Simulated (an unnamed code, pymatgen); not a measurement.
## What cell gives these lines?

Radiation: Cu Kα (mean) X-rays, λ = 1.54184 Å. One phase. It contains Sn, Mg and B. Its calculated density is 5.55 g/cm³.

Calculated pattern (pymatgen): kinematic powder X-ray diffraction, neutral independent atoms without anomalous dispersion, Lorentz-polarisation factor of an unpolarised beam without monochromator, isotropic B of 0.99 Å² (Sn), 1.39 Å² (Mg) and 1.96 Å² (B). The library's third form-factor coefficient of Sn was corrected from 2.118 to 2.78. Listed are lines of intensity 0.1 or more between 0° and 60°, the first 28.

2θ in degrees (relative intensity): 13.049 (37), 26.272 (22), 27.085 (22), 27.117 (12), 30.133 (50), 30.139 (14), 30.207 (100), 30.270 (6.5), 38.002 (1.5), 38.034 (61), 38.146 (3.3), 38.225 (30), 39.862 (24), 47.836 (16), 47.895 (31), 48.740 (2.8), 48.790 (1.5), 48.927 (5.2), 49.015 (0.8), 49.791 (2.1), 49.802 (2.3), 49.926 (2.5), 54.068 (0.1), 55.319 (4.6), 55.392 (4.3), 55.570 (4.1), 55.852 (2.6), 55.922 (1.1)

**Task.** Index the lines, give the cell and say what the absences tell of the space group.

The lines index on monoclinic axes, where 1/d² = h²a*² + k²b*² + l²c*² + 2hl a*c* cos β*. Least squares over the listed lines gives a*² = 0.023119, b*² = 0.069144, c*² = 0.021725 and 2a*c* cos β* = 0.000253 Å⁻².

```
2θ (°)  1/d² obs     hkl  1/d² calc
13.049   0.02172     001    0.02173
26.272   0.08690     002    0.08690
27.085   0.09226     110    0.09226
27.117   0.09248     200    0.09247
30.133   0.11369  2 0 -1    0.11369
30.139   0.11374  1 1 -1    0.11373
30.207   0.11424     111    0.11424
30.270   0.11470     201    0.11471
38.002   0.17836  2 0 -2    0.17836
38.034   0.17865  1 1 -2    0.17866
38.146   0.17967     112    0.17967
38.225   0.18039     202    0.18039
39.862   0.19553     003    0.19553
47.836   0.27657     020    0.27657
47.895   0.27722     310    0.27721
48.740   0.28648  2 0 -3    0.28648
48.790   0.28703  1 1 -3    0.28703
48.927   0.28855     113    0.28855
49.015   0.28952     203    0.28952
49.791   0.29818  3 1 -1    0.29818
49.802   0.29830     021    0.29830
49.926   0.29969     311    0.29970
54.068   0.34760     004    0.34760
55.319   0.36259  3 1 -2    0.36260
55.392   0.36348     022    0.36348
55.570   0.36563     312    0.36563
55.852   0.36905     220    0.36905
55.922   0.36990     400    0.36990
```

Cell: a = 6.5770 Å, b = 3.8030 Å, c = 6.7846 Å, β = 90.32°; volume 169.7 Å³. Other choices of a and c in the same plane describe the same lattice.

All indices obey h+k=2n, so the lattice is C-centred (C). The space group sets no further condition on zones or rows. Absences alone leave C2, Cm and C2/m; intensities must choose among them.

The cell's mass is ρV/1.6605 = 567 u, which 2 × MgSn2B2 (283.35 u each) matches.

The pattern was computed from this structure, MgSn₂B₂, C2/m (no. 12):

| site | atom | x | y | z |
| --- | --- | --- | --- | --- |
| 4i | Sn | 0.6676 | 0 | 0.8235 |
| 2c | Mg | 0 | 0 | 1/2 |
| 4i | B | 0.6664 | 0 | 0.2598 |

The structure is made up (other elements in a known structure type) and was relaxed with DFT (PBEsol) in that symmetry; it need not be stable.

Measured cost of the runs behind these results (MgSn2B2), all on 4 threads of Intel Xeon Platinum 8375C at 2.90GHz (Ice Lake), shared host:

| program | run | level | atoms | k-mesh | cutoff | wall time |
| --- | --- | --- | --- | --- | --- | --- |
| pymatgen | X-ray powder pattern | – | – | – | – | 1.8 s |
| unnamed code | cell relaxation | PBEsol | 5 | 9×9×4 | 420 eV | 28 s |

[Logs are printed without paths, hosts, clocks, repeated set-up lines and the standing remarks that a program may print on its own settings, such as how far it seeks lower states.]

[A formula made up here can match a known compound.]
